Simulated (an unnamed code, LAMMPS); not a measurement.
# Hybrid functionals on glassy 56SiO2-26Al2O3-18BaO (mol %) (114 atoms), part 3 of 3

What does exact exchange change in glassy 56SiO2-26Al2O3-18BaO (mol %) (114 atoms)?

unnamed code; Kohn-Sham DFT, PBE, PAW (set soft_2), plane waves.

The cell: 19 Si, 18 Al, 6 Ba and 71 O. The quench rate of 20 K/ps is many orders above laboratory rates. The network of bonds at the start is that of the classical potential that made the cell. Only the Γ point is sampled, in a cell whose shortest periodic width is 12 Å. Spin–orbit coupling is left out.

So far. Step 7 (Functional PBE0): Forces differ from the reference by 157 meV/Å r.m.s., 20 % of their size; the pressure by -4.5 GPa and the gap by +2.3 eV. It took 3.7 min and 16 cycles; the reference's time can't be set against it, since the two runs asked for unlike analyses. Step 8 (Functional PBEsol): Forces differ from the reference by 47 meV/Å r.m.s., 6.1 % of their size; the pressure by -3.1 GPa.

**9. Functional B3LYP**

B3LYP mixes in a fifth of exact exchange at all ranges, with LYP correlation.

This step: Kohn-Sham DFT, B3LYP, PAW (set soft_2), plane waves (unnamed code).

input.yaml

```yaml
crystal:
  lattice:
    - [11.54074, 0.0, 0.0]
    - [0.0, 11.54074, 0.0]
    - [0.0, 0.0, 11.54074]
  atoms:
    [... the 114 atom lines of step 3 ...]
kpoints:
  mp_grid: { grid: [1, 1, 1] }
hamiltonian:
  xc: b3lyp
scf:
  occupations: { method: fermi_dirac, width: 0.025 }
output:
  forces: true
  stress: true
  populations: true
  dos:
    method: { smearing: { sigma: 0.08 } }
    de: 0.1
    projected: { site_lists: { Al: [Al], Ba: [Ba], O: [O], Si: [Si] } }
  eigenvalues: true
```

On the command line:

```sh
$ dft run input.yaml --threads 4 --pin off --max-ram 8192MiB --backend cpu --events-out ev --progress --plain --runs-dir out
```

Numbers of over 12 decimals in the logs are rounded to 6 here.

Output:

```text
[...]
Crystal: 114 atoms, lattice volume = 1537.096 Å³
Basis set: ecut = 420 eV, 30047 PW (Γ), exchange–correlation on 160×160×160 points (8 copies of the dense FFT grid, shifted against one another)
Bands: 422, of which v1, the nominal top of the filled ones, is band 308 counted from 1 (307 counted from 0)
Symmetry: 1 space group operations
[...]
k-points: 1
[...]
SCF iter   1: F=—  HF=-98228.399473 eV  |F-HF|=—  |Δ(HF+E_count)|=         —  Δρ=1.45e-2  dr2=2.10e0  ethr=1.77e-3  ⟨swp⟩=14.0  Hψ=3222  notcnv=0  reapply=1
[...]
SCF iter   4: F=—  HF=-98227.876372 eV  |F-HF|=—  |Δ(HF+E_count)|=   1.97e-3  Δρ=5.93e-4  dr2=2.66e-3  ethr=1.58e-6  ⟨swp⟩=11.0  Hψ=1083  notcnv=0  defer=16
SCF iter   5: F=-98227.876957 eV  HF=-98227.877073 eV  |F-HF|=1.16e-4  |Δ(HF+E_count)|=   7.02e-4  Δρ=1.35e-4  dr2=2.40e-4  ethr=4.31e-7  ⟨swp⟩=20.0  Hψ=1027  notcnv=1  defer=1
SCF 1 stopped early in 5 iterations: F = -98227.876957 eV  dr2 = 2.40e-4
[...]
Frozen-core exchange: fock
SCF iter   1: F=—  HF=-98292.684701 eV  |F-HF|=—  |Δ(HF+E_count)|=         —  Δρ=5.19e-3  dr2=4.16e-1  ethr=3.90e-7  ⟨swp⟩=20.0  Hψ=2892  notcnv=13
[...]
SCF iter   6: F=—  HF=-98292.659736 eV  |F-HF|=—  |Δ(HF+E_count)|=   1.38e-3  Δρ=9.77e-5  dr2=1.26e-4  ethr=8.91e-9  ⟨swp⟩=6.0  Hψ=1609  notcnv=0  defer=31
SCF iter   7: F=-98292.659699 eV  HF=-98292.659698 eV  |F-HF|=8.65e-7  |Δ(HF+E_count)|=   3.79e-5  Δρ=1.12e-5  dr2=3.81e-6  ethr=8.91e-9  ⟨swp⟩=6.0  Hψ=1103  notcnv=0  defer=9
SCF 2 stopped early in 7 iterations: F = -98292.659699 eV  dr2 = 3.81e-6
[...]
hybrid outer 1: dexx = +1.449e-1 eV, tail = 1.25e-4 eV
Frozen-core exchange: fock
SCF iter   1: F=—  HF=-98292.658323 eV  |F-HF|=—  |Δ(HF+E_count)|=         —  Δρ=2.66e-5  dr2=6.95e-6  ethr=1.02e-7  ⟨swp⟩=20.0  Hψ=1706  notcnv=15
[...]
SCF iter   5: F=-98292.658323 eV  HF=-98292.658323 eV  |F-HF|=5.82e-10  |Δ(HF+E_count)|=   3.38e-9  Δρ=3.01e-7  dr2=2.51e-9  ethr=2.67e-12 (applied; sched 1.72e-12)  ⟨swp⟩=5.0  Hψ=845  notcnv=0  defer=24
SCF 3 converged in 5 iterations: F = -98292.658323 eV  dr2 = 2.51e-9
[...]
Free energy (F): -98292.658323 eV
Frozen-core exchange: fock
[...]
Internal energy: -98292.658323 eV  (E = F + TS)
E sigma→0 (E₀):  -98292.658323 eV
Fermi energy:    6.146795 eV
[...]
Σ components = -98292.658323   (vs F -98292.658323, Δ=-2.91e-11)
--- Forces (eV/Å), atoms counted from 1 ---
  atom   1  Si     0.70686775    -0.61651360    -0.23663891
  atom   2  Si     0.18956683    -0.60585769     0.35552988
  atom   3  Si     0.83494854     0.69030901     0.72970834
  atom   4  Si    -2.45557577    -0.86378553     0.29936343
[...]
atom 114  O      1.15003706     0.15036614     0.77454110
  max |Σ_I F_I| component: 2.56e-4 eV/Å
--- Stress (GPa, compression-positive) ---
        5.282731      -0.622119       1.354597
       -0.622114       3.309344      -0.405158
        1.354594      -0.405152       6.391505
  P = ⅓ Tr σ = 4.9945 GPa (49.945 kbar)
--- Band table (eV) ---
[...]
--- Löwdin populations: 114 sites ---
  site symbol       q [e]
     0     Si      2.1874
     1     Si      2.2006
     2     Si      2.1620
[...]
113      O      6.8175
  spilling = 0.011510 (of n_electrons = 616.000000)
```

The job ended after 3.6 min (4 threads of Intel Xeon 6975P-C (Granite Rapids), shared host; peak memory 5.5 GiB).

Forces differ from the reference by 153 meV/Å r.m.s., 20 % of their size; the pressure by -2.6 GPa and the gap by +1.8 eV. It took 3.6 min and 17 cycles; the reference's time can't be set against it, since the two runs asked for unlike analyses.

**10. Cost against change**

Each row is set against the plane-wave reference (Kohn-Sham DFT, PBE, PAW (set soft_2), plane waves; r.m.s. force component 0.780 eV/Å). Times are for 4 threads of Intel Xeon 6975P-C (Granite Rapids), shared host. The reference's time includes grids, which some other runs skip.

```csv
run,"Δ force, r.m.s. (meV/Å)",share of r.m.s. force (%),Δ pressure (GPa),Δ gap (eV),cycles,time,host memory (GiB)
reference,-,-,-,-,9,14 s,2.2
functional HSE06,154,19.8,-4.44,1.50,16,3.9 min,5.5
functional r2SCAN (500 eV),131,16.8,-4.41,0.490,9,33 s,4.6
functional LDA,151,19.4,-7.35,-0.149,10,12 s,2.1
functional PBE0,157,20.1,-4.54,2.27,16,3.7 min,5.5
functional PBEsol,47.4,6.08,-3.07,0.0022,10,14 s,2.2
functional B3LYP,153,19.6,-2.62,1.78,17,3.6 min,5.5
```

**11. The reference in detail**

The comparisons rest on this run, so its electronic structure is set out here.

Neighbours are counted within 2.08 Å (O-Si), 2.33 Å (O-Al), 3.48 Å (O-Ba).

Length of the force by element and coordination:

```csv
element,coordination,atoms,mean length of the force (eV/Å),spread,least,most
Al,all,18,0.866,0.337,0.361,1.44
Al,4,16,0.852,0.333,0.361,1.44
Al,5,2,0.974,0.351,0.623,1.32
Ba,all,6,0.614,0.0717,0.490,0.712
Ba,6,1,0.579,0,0.579,0.579
Ba,7,1,0.590,0,0.590,0.590
Ba,8,3,0.674,0.0299,0.639,0.712
Ba,10,1,0.490,0,0.490,0.490
O,all,71,1.38,0.549,0.426,3.31
O,2,22,1.11,0.339,0.426,1.76
O,3,43,1.51,0.585,0.563,3.31
O,4,6,1.45,0.542,0.589,2.04
Si,all,19,1.22,0.502,0.669,2.48
```

Löwdin charges by element and coordination (they lack the spilled electrons, 0.064 e an atom on average):

```csv
element,coordination,atoms,mean charge (e),spread,least,most
Al,all,18,1.32,0.0343,1.23,1.37
Al,4,16,1.32,0.0358,1.23,1.37
Al,5,2,1.34,0.0037,1.34,1.34
Ba,all,6,1.92,0.0173,1.89,1.94
Ba,6,1,1.89,0,1.89,1.89
Ba,7,1,1.90,0,1.90,1.90
Ba,8,3,1.93,0.0095,1.92,1.94
Ba,10,1,1.93,0,1.93,1.93
O,all,71,-0.858,0.0462,-1.04,-0.782
O,2,22,-0.833,0.029,-0.897,-0.782
O,3,43,-0.865,0.0458,-1.04,-0.793
O,4,6,-0.904,0.0491,-0.952,-0.809
Si,all,19,1.73,0.0258,1.68,1.78
```

States in the cell by windows of 1 eV, zero at the Fermi level; the larger projections on atomic orbitals stand beside the total:

```csv
from (eV),to (eV),total,O p,Al p,Si p
-10,-9,14.4,10.1,0.2,0.8
-9,-8,25.0,18.7,0.6,2.1
-8,-7,41.8,32.2,2.0,4.0
-7,-6,46.9,37.4,2.7,4.1
-6,-5,64.1,55.0,2.8,2.4
-5,-4,79.1,72.2,1.8,1.6
-4,-3,79.2,74.8,1.1,1.0
-3,-2,58.9,56.4,0.7,0.4
-2,-1,4.5,4.3,0.1,0.0
-1,1,0.0,0.0,0.0,0.0
1,2,2.0,0.1,0.0,0.0
2,3,10.3,0.4,0.8,0.4
3,4,26.1,1.2,2.4,1.6
4,5,32.7,1.9,4.2,2.2
```

The curve was stored every 0.100 eV, coarse against its broadening of 0.08 eV, so these counts are rough.

Between -26 and -10 eV lie 190 more states.

The levels nearest the highest filled one (over half full), pooled over k-points and spins:

```csv
level less the highest filled one (eV),occupation
-0.642,2
-0.641,2
-0.611,2
-0.590,2
-0.316,2
0,2
3.03,0
3.71,0
3.77,0
3.80,0
4.24,0
4.32,0
```

Valence density in the bc plane at fractional x = 0.532, with atoms of Si and Al and Ba and O within 0.2 Å of it. It is the smooth field of the valence electrons, not physical close to the nuclei.

Values in e/Å³, 13 rows by 16 columns, each cell a mean:
```
0.6 0.6 0.2 0.1 0.1 0.1 0.1 0.3 0.3 0.1 0.0 0.1 0.4 0.4 0.1 0.2
1.0 1.1 0.5 0.1 0.1 0.2 0.3 0.3 0.3 0.4 0.3 0.3 1.4 1.3 0.2 0.6
1.0 0.9 0.3 0.0 0.1 1.3 3.0 0.8 0.5 2.8 2.3 0.4 0.4 0.3 0.1 0.3
0.1 0.1 0.0 0.0 0.0 0.4 0.9 0.3 0.2 0.6 0.6 0.3 0.3 0.2 0.0 0.0
0.9 1.4 0.2 0.1 0.1 0.1 0.1 0.0 0.1 0.1 0.1 0.1 0.1 0.1 0.0 0.1
1.5 2.2 0.3 0.2 0.9 1.0 0.2 0.3 2.7 2.4 0.2 0.1 0.2 0.2 0.1 0.2
0.3 0.2 0.1 0.1 0.6 0.8 0.2 0.3 2.5 2.1 0.2 0.2 1.4 2.4 0.4 0.1
2.9 0.5 0.1 0.0 0.1 0.1 0.1 0.1 0.1 0.1 0.1 0.2 0.7 0.9 0.3 1.2
3.6 0.7 0.1 0.0 0.0 0.1 0.1 0.1 0.0 0.0 0.1 0.4 0.6 0.2 0.1 1.3
0.2 0.2 0.3 0.4 0.1 0.0 0.1 0.1 0.0 0.0 0.1 0.4 0.5 0.2 0.1 0.1
0.7 0.1 0.6 1.1 0.3 0.2 0.8 0.6 0.1 0.2 0.9 0.4 0.1 0.1 0.3 1.7
1.8 0.1 0.1 0.3 0.1 0.3 1.3 1.0 0.2 1.0 5.3 1.8 0.1 0.0 0.8 4.8
0.2 0.0 0.1 0.1 0.1 0.1 0.1 0.2 0.1 0.3 0.8 0.3 0.0 0.0 0.1 0.4
```
Columns run along b (11.5 Å), rows up along c (11.5 Å). Atoms in or near the plane, at fractional coordinates: Si at (0.75, 0.77), Al at (0.42, 0.45), Al at (0.28, 0.08), Ba at (0.05, 0.86), O at (0.65, 0.11), O at (0.55, 0.53), O at (0.97, 0.12), O at (0.01, 0.37).

Electrostatic potential energy in the bc plane at fractional x = 0.532, with atoms of Si and Al and Ba and O within 0.2 Å of it. With pseudopotentials it is smooth inside the atoms' cores, unlike the true potential.

Values in eV, 13 rows by 16 columns, each cell a mean:
```
-11 -10   4   8   8   9  11  10   9  10  11  11   8   8   9   2
-33 -32  -7   7  10  10   7  -2  -1   6   7   4  -9  -5   7 -11
-21 -20   0   8   9  -3 -24 -20 -17 -23 -18 -27 -30  -1   6  -2
  6   6   8   9  10   8   1   4   4   4   2 -17 -20   2   8   8
  1  -4   8   8  10  11  11  11  11  10   8   6   7   9   8   8
 -9 -13   7   8   1   1   7   8 -14 -12   6   7   9   7  -1  -5
 -3   8   8   9   5  -2  -6  -6 -15  -9   7   7  -5 -18  -8  -8
-17   6   9   9   9   1  -6  -7   6  11   9   3  -6  -3   4  -8
-21   0   6  10  11  10   6   7  10  11   9  -4 -25  -4   8  -2
  6   2   6  10  11  11  11  11  11  10  10   5   2   6  10  10
  3   9   8   0   5   7   4   6   9   9   1   7   9  10   8  -7
 -7  11  10  -2  -4  -6  -5  -1   2  -3 -32  -7  10  10   3 -28
  8   8   8  -1  -5  -3   8   8   4   6   4  10  11  10  10   7
```
Columns run along b (11.5 Å; values clipped at the 3rd and 97th percentile), rows up along c (11.5 Å). Atoms in or near the plane, at fractional coordinates: Si at (0.75, 0.77), Al at (0.42, 0.45), Al at (0.28, 0.08), Ba at (0.05, 0.86), O at (0.65, 0.11), O at (0.55, 0.53), O at (0.97, 0.12), O at (0.01, 0.37).

Mean Löwdin charges: Al +1.32, Ba +1.92, O -0.86, Si +1.73 e (they miss 1.2 % of the electrons, so they add up to more than the cell's charge).

**12. Structure statistics**

Bonds and neighbours are counted at the geometry of the runs.

Density 3.22 g/cm³, 13.48 Å³ an atom.

Pair distribution functions g(r), in bins of 0.2 Å:

```csv
r (Å),total,O-O,O-Si,O-Al,O-Ba,Si-Si,Si-Al
1.50,1.18,0.00,5.70,0.00,0.00,0.00,0.00
1.70,3.49,0.00,7.65,9.67,0.00,0.00,0.00
1.90,0.27,0.00,0.00,1.38,0.00,0.00,0.00
2.10,0.06,0.00,0.00,0.32,0.00,0.00,0.00
2.30,0.02,0.04,0.00,0.00,0.00,0.00,0.00
2.50,0.80,1.88,0.00,0.22,0.45,0.00,0.00
2.70,1.62,3.73,0.06,0.13,1.51,0.00,0.48
2.90,1.20,1.94,0.22,0.17,2.20,0.38,3.32
3.10,1.10,0.93,0.28,0.59,2.39,3.52,3.69
3.30,0.79,0.53,0.66,0.96,0.92,0.96,2.53
3.50,0.73,0.57,1.04,0.79,0.58,0.00,0.00
3.70,1.10,0.64,1.52,1.79,0.42,0.24,0.26
3.90,1.03,0.52,1.64,1.53,1.03,0.91,0.69
4.10,1.13,0.61,1.91,1.42,0.67,0.59,1.27
4.30,1.23,0.75,1.53,1.96,1.17,0.37,1.44
4.50,1.01,1.01,0.92,1.09,1.13,1.02,1.06
4.70,0.97,1.14,0.53,0.82,1.48,1.39,1.05
4.90,1.00,1.56,0.51,0.44,1.55,0.85,0.83
5.10,1.00,1.40,0.60,0.55,1.26,1.43,1.25
5.30,1.04,1.34,0.89,0.65,0.97,2.04,0.95
5.50,0.95,0.98,1.06,0.79,0.66,1.45,0.77
5.70,0.93,0.90,1.03,1.00,0.93,0.52,0.93
```

Bonds by pair of elements; cutoffs follow the first minimum of g(r), held within bounds set by covalent radii, and pairs that aren't listed don't count as bonded:

```csv
pair A-B,cutoff (Å),bonds,mean length (Å),spread (Å),shortest (Å),B about A,A about B
O-Si,2.08,76,1.61,0.033,1.54,1.07,4
O-Al,2.33,74,1.77,0.093,1.65,1.04,4.11
O-Ba,3.48,47,3.01,0.214,2.52,0.662,7.83
```

How many atoms have how many bonded neighbours:

```csv
element,mean,2,3,4,5,6,7,8,10
Al,4.11,0,0,16,2,0,0,0,0
Ba,7.83,0,0,0,0,1,1,3,1
O,2.77,22,43,6,0,0,0,0,0
Si,4,0,0,19,0,0,0,0,0
```

Oxygen atoms by the number of network formers (Si, P, Ge, B, Al, As, Ga) bound to them:

```csv
network formers bound to O,O atoms,per cent
0,0,0
1,1,1.4
2,61,85.9
3,9,12.7
```

Network units: each former by its oxygen neighbours and how many of them bridge to another former:

```csv
former,O neighbours,bridging O,atoms
Si,4,3,1
Si,4,4,18
Al,4,4,16
Al,5,5,2
```

Rings of the network by King's shortest-path rule, up to 12 atoms, one path for each pair of neighbours; H, halogens, alkali and alkaline-earth atoms are left out, and the last column divides by all other atoms, bonded or not:

```csv
ring size (atoms),rings,per network atom
4,1,0.009
6,6,0.056
8,16,0.148
10,22,0.204
12,31,0.287
```

With the cutoffs above, 89 % of Al atoms have 4, 50 % of Ba atoms have 8, 61 % of O atoms have 3 and all Si atoms have 4 bonded neighbours. 86 % of the oxygens bridge two formers (Si and Al) and 1 % are non-bridging; 13 % join three. The commonest Si unit has 4 oxygens, 4 of them shared with other formers (18 of 19 atoms). Rings of 12 atoms are the most common (41 % of those counted); sizes run from 4 to 12, where the search stops.

Local excerpt of 9 atoms (numbers count through the whole input) about O71, which has 4 bonded neighbours where the commonest count for O is 3; x, y, z are measured from there.

```csv
atom,x,y,z,distance (Å),bonds,Löwdin charge (e),Fx,Fy,Fz (eV/Å)
O71,0.00,0.00,0.00,0.00,4,-0.92,1.13,1.61,-0.51
Si15,-1.30,-0.94,0.22,1.62,4,1.70,-0.85,0.81,0.63
Al21,1.57,-0.76,0.25,1.77,4,1.34,0.27,-0.85,0.65
O79,-2.53,-0.02,-0.33,2.55,3,-0.81,0.34,-0.40,-1.55
O102,-1.25,-2.18,-0.75,2.62,3,-0.88,-0.13,-1.62,-0.30
O64,1.11,-2.21,1.07,2.70,2,-0.84,-0.25,0.59,-0.93
O48,2.32,0.36,1.37,2.72,3,-0.91,-1.47,1.68,-0.84
O73,-1.68,-1.35,1.68,2.73,3,-0.85,0.11,-0.93,0.76
Ba39,-0.28,1.11,-2.54,2.78,8,1.92,-0.18,0.51,-0.47
```

The column of bonds counts only the pairs O-Si within 2.08 Å, O-Al within 2.33 Å, O-Ba within 3.48 Å; other neighbours, such as metal atoms beside each other in a compound, aren't counted, and periodic images can show an atom twice.

**13. Outcome**

```json
{
 "free energy per atom": "-858.6274 eV/atom",
 "pressure": "7.614 GPa",
 "r.m.s. force component": "0.7799 eV/Å",
 "gap (highest filled to lowest empty level)": "3.029 eV",
 "wall time of the 7 DFT runs": "12 min"
}
```

What this shows: In order of size, the gap is 2.88 eV (LDA), 3.03 eV (PBE), 3.03 eV (PBEsol), 3.52 eV (r2SCAN), 4.53 eV (HSE06), 4.81 eV (B3LYP) and 5.30 eV (PBE0). Among the changes of functional, dispersion, potentials or spin set against this reference, functional PBE0 moves the forces most, by 157 meV/Å r.m.s. (20 %). The gap changes by +1.50 eV with HSE06.

The highest filled and lowest empty levels differ by 3.03 eV (at Γ alone); a semilocal functional tends to put such gaps too low. In a disordered cell it changes from sample to sample, and tail or defect levels can set it. With the cutoffs above, 89 % of Al atoms have 4, 50 % of Ba atoms have 8, 61 % of O atoms have 3 and all Si atoms have 4 bonded neighbours. 86 % of the oxygens bridge two formers (Si and Al) and 1 % are non-bridging; 13 % join three.

**Limits.** The geometry was minimised with a classical potential after classical dynamics and isn't relaxed at this level: its force components are 0.78 eV/Å r.m.s. The stress is far from hydrostatic: its diagonal is 7.8, 6.0, 9.1 GPa, compression counted positive. The pressure of 7.6 GPa belongs to a cell and atoms that aren't relaxed at this level.

[Logs are printed without paths, hosts, clocks, repeated set-up lines and the standing remarks that a program may print on its own settings, such as how far it seeks lower states.]

[Hosts, paths, dates, database ids (printed as entryN), source tags and the programs' standing remarks are cut or masked in the printed files.]
